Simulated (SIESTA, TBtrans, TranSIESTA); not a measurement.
# 5 C atoms in a Ta chain (relaxed at zero bias, lead layers held): electron transport, part 3 of 3

How does 5 C atoms in a Ta chain (relaxed at zero bias, lead layers held) carry current as the voltage rises? The current runs along the third cell vector; the first and last atoms are layers of the leads.

SIESTA 5.4.2, TranSIESTA 5.4.2 and TBtrans 5.4.2; PBE, numerical atomic orbitals (DZP), PseudoDojo norm-conserving files converted to PSML; Green functions with half-infinite leads (the session's first sound run).

So far, transmission at the Fermi level: step 5 (transmission at zero bias) 1.90; step 9 (bias 0.4 V) 1.89; step 11 (bias 0.6 V) 1.88; step 12 (bias 0.8 V) 1.86; step 14 (bias 1 V) 1.84.

### 18. The junction at zero bias

This step: PBE, numerical atomic orbitals (DZP), PseudoDojo norm-conserving files converted to PSML; open system by non-equilibrium Green functions (TranSIESTA 5.4.2).

System of this step: 5 C atoms in a Ta chain as built, then relaxed. The cell holds 17 atoms: 12 Ta and 5 C. Cell: a = 9.000 Å, b = 9.000 Å, c = 35.011 Å, α = 90.0°, β = 90.0°, γ = 90.0°. Regions: left electrode layer, 4 atoms (4 Ta); scattering region, 9 atoms (4 Ta and 5 C); right electrode layer, 4 atoms (4 Ta). Vacuum lies along a and b. The structure's axis is c.

Changed here: energy shift 0.02 Ry, lead nz 4. The energy shift sets how far the orbitals reach: a smaller one gives longer tails, which matter for tunnelling. The electrode was run again at this level first.

Contents of DEV.fdf:

```
SystemLabel DEV
NumberOfAtoms 17
NumberOfSpecies 2
%block ChemicalSpeciesLabel
  1 73 Ta
  2 6 C
%endblock ChemicalSpeciesLabel
LatticeConstant 1.0 Ang
%block LatticeVectors
  9.000000 0.000000 0.000000
  0.000000 9.000000 0.000000
  0.000000 0.000000 35.011000
%endblock LatticeVectors
AtomicCoordinatesFormat Ang
%block AtomicCoordinatesAndAtomicSpecies
  4.500000 4.500000 1.200000 1
  4.500000 4.500000 3.600000 1
  4.500000 4.500000 6.000000 1
  4.500000 4.500000 8.400000 1
  4.500000 4.500000 10.732523 1
  4.500000 4.500000 12.992539 1
  4.500000 4.500000 14.912642 2
  4.500000 4.500000 16.209897 2
  4.500000 4.500000 17.505485 2
  4.500000 4.500000 18.801148 2
  4.500000 4.500000 20.098349 2
  4.500000 4.500000 22.018448 1
  4.500000 4.500000 24.278431 1
  4.500000 4.500000 26.611000 1
  4.500000 4.500000 29.011000 1
  4.500000 4.500000 31.411000 1
  4.500000 4.500000 33.811000 1
%endblock AtomicCoordinatesAndAtomicSpecies
XC.Functional GGA
XC.Authors PBE
PAO.BasisSize DZP
PAO.EnergyShift 0.02 Ry
PAO.SplitNorm 0.15
Mesh.Cutoff 300 Ry
ElectronicTemperature 300 K
Spin non-polarized
MaxSCFIterations 200
SCF.MustConverge true
SCF.DM.Tolerance 0.002
SCF.H.Tolerance 0.03 eV
TS.SCF.DM.Tolerance 0.0001
TS.SCF.H.Tolerance 2.205e-04 Ry
SCF.Mixer.Method Pulay
SCF.Mixer.Weight 0.1
SCF.Mixer.History 10
WriteMullikenPop 1
%block kgrid.MonkhorstPack
  1 0 0 0.0
  0 1 0 0.0
  0 0 5 0.0
%endblock kgrid.MonkhorstPack
%block TS.Elecs
  Left
  Right
%endblock TS.Elecs
%block TS.Elec.Left
  HS ELEC.TSHS
  DM-init bulk
  chemical-potential Left
  semi-inf-direction -A3
  electrode-position 1
  bulk true
  Eta 0.0001 eV
  Out-of-core true
  tbt.Out-of-core false
%endblock TS.Elec.Left
%block TS.Elec.Right
  HS ELEC.TSHS
  DM-init bulk
  chemical-potential Right
  semi-inf-direction +A3
  electrode-position end -1
  bulk true
  Eta 0.0001 eV
  Out-of-core true
  tbt.Out-of-core false
%endblock TS.Elec.Right
%block TS.ChemPots
  Left
  Right
%endblock TS.ChemPots
%block TS.ChemPot.Left
  mu V/2
  contour.eq
    begin
      C-Left
      T-Left
    end
%endblock TS.ChemPot.Left
%block TS.Contour.C-Left
  part circle
  from -90.0 eV + V/2 to -10 kT + V/2
  points 40
  method g-legendre
%endblock TS.Contour.C-Left
%block TS.Contour.T-Left
  part tail
  from prev to inf
  points 10
  method g-fermi
%endblock TS.Contour.T-Left
%block TS.ChemPot.Right
  mu -V/2
  contour.eq
    begin
      C-Right
      T-Right
    end
%endblock TS.ChemPot.Right
%block TS.Contour.C-Right
  part circle
  from -90.0 eV - V/2 to -10 kT - V/2
  points 40
  method g-legendre
%endblock TS.Contour.C-Right
%block TS.Contour.T-Right
  part tail
  from prev to inf
  points 10
  method g-fermi
%endblock TS.Contour.T-Right
TS.Elecs.Neglect.Principal true
TS.Contours.Eq.Pole 2.5 eV
%block TS.Contours.nEq
  neq
%endblock TS.Contours.nEq
%block TS.Contour.nEq.neq
  part line
  from -|V|/2 - 5 kT to |V|/2 + 5 kT
  delta 0.02 eV
  method mid-rule
%endblock TS.Contour.nEq.neq
SaveElectrostaticPotential true
DM.UseSaveDM true
SolutionMethod transiesta
TS.Voltage 0 eV
TS.SCF.dQ.Converge false
TS.Contours.nEq.Eta 0.005 eV
```

Run with:

```
OMP_NUM_THREADS=1 mpirun -n 4 siesta DEV.fdf > main.v0.scf0.out
```

Elapsed: 30 s, on 4 MPI ranks of Arm Neoverse V2, shared host; peak memory 1.1 GiB.

The run finished with changed settings (shift = 0.02 and lead_nz = 4); it serves as a test.

Side by side:

```csv
quantity,this run,sound run,difference
excess charge of the open region (e),0.0717,0.056,0.0157
```

One result that differs is the excess charge of the open region, 0.0717 e against 0.056 e.

### 19. Transmission at zero bias

This step: PBE, numerical atomic orbitals (DZP), PseudoDojo norm-conserving files converted to PSML; open system by non-equilibrium Green functions (TBtrans 5.4.2).

Contents of TBT.fdf:

```
TS.Voltage 0 eV
%block TBT.k
  1 0 0 0.0
  0 1 0 0.0
  0 0 1 0.0
%endblock TBT.k
%block TBT.Contour.line
  from -2.0125 eV to 2.0125 eV
  delta 0.025 eV
  method mid-rule
%endblock TBT.Contour.line
TBT.T.Bulk true
TBT.DOS.Gf true
TBT.T.Eig 3
TBT.Elecs.Eta 0.0001 eV
TBT.DOS.A true
TBT.Current.Orb true
%include DEV.fdf
```

Run with:

```
OMP_NUM_THREADS=1 mpirun -n 4 tbtrans TBT.fdf > main.v0.tbt0.out
```

Wall time 2.5 s (4 MPI ranks); peak memory 0.21 GiB.

The run finished with changed settings (shift = 0.02 and lead_nz = 4); it serves as a test.

Side by side:

```csv
quantity,this run,sound run,difference
transmission at the Fermi level,1.8799,1.8989,-0.0190
open channels of the lead,5.9955,5.9962,-7.6e-4
conductance (G₀),1.8771,1.8955,-0.0184
thermopower (μV/K),3.3570,3.2351,0.122
```

### 20. Current against voltage

This step: PBE, numerical atomic orbitals (DZP), PseudoDojo norm-conserving files converted to PSML; open system by non-equilibrium Green functions (SIESTA post-processed).

The run finished with changed settings (shift = 0.02 and lead_nz = 4); it serves as a test.

### 21. Results

```yaml
conductance_first_run: 1.90 G₀
largest_force_component_left_on_a_free_atom_in_the_relaxation_shown_at_its_settings: 0.0213 eV/Å
current_at_1_v_first_run: 136 μA
```

**Reading.** The junction conducts 1.90 G0 at zero bias and carries 136 μA at 1 V. The junction passes 32 % of what the lead's channels allow. At 1 V the self-consistent current is 0.98 times what the zero-bias transmission gives. Under bias the potential overshoots the leads' levels inside the junction. No spin polarisation was allowed, although thin structures of Ta can carry moments. The leads are evenly spaced chains of single atoms, an idealisation: real ones can dimerise or buckle, and some carry moments. Spin-orbit coupling is left out. Of the session's 23 records, 5 are not shown: repeated electrode runs and relaxations, cycles of the same form as earlier ones, some side tests of settings, or summaries that rest on unsound runs.

[Logs are printed without paths, hosts, clocks, repeated set-up lines and the standing remarks that a program may print on its own settings, such as how far it seeks lower states.]

[Hosts, paths, dates, database ids (printed as entryN), source tags and the programs' standing remarks are cut or masked in the printed files.]
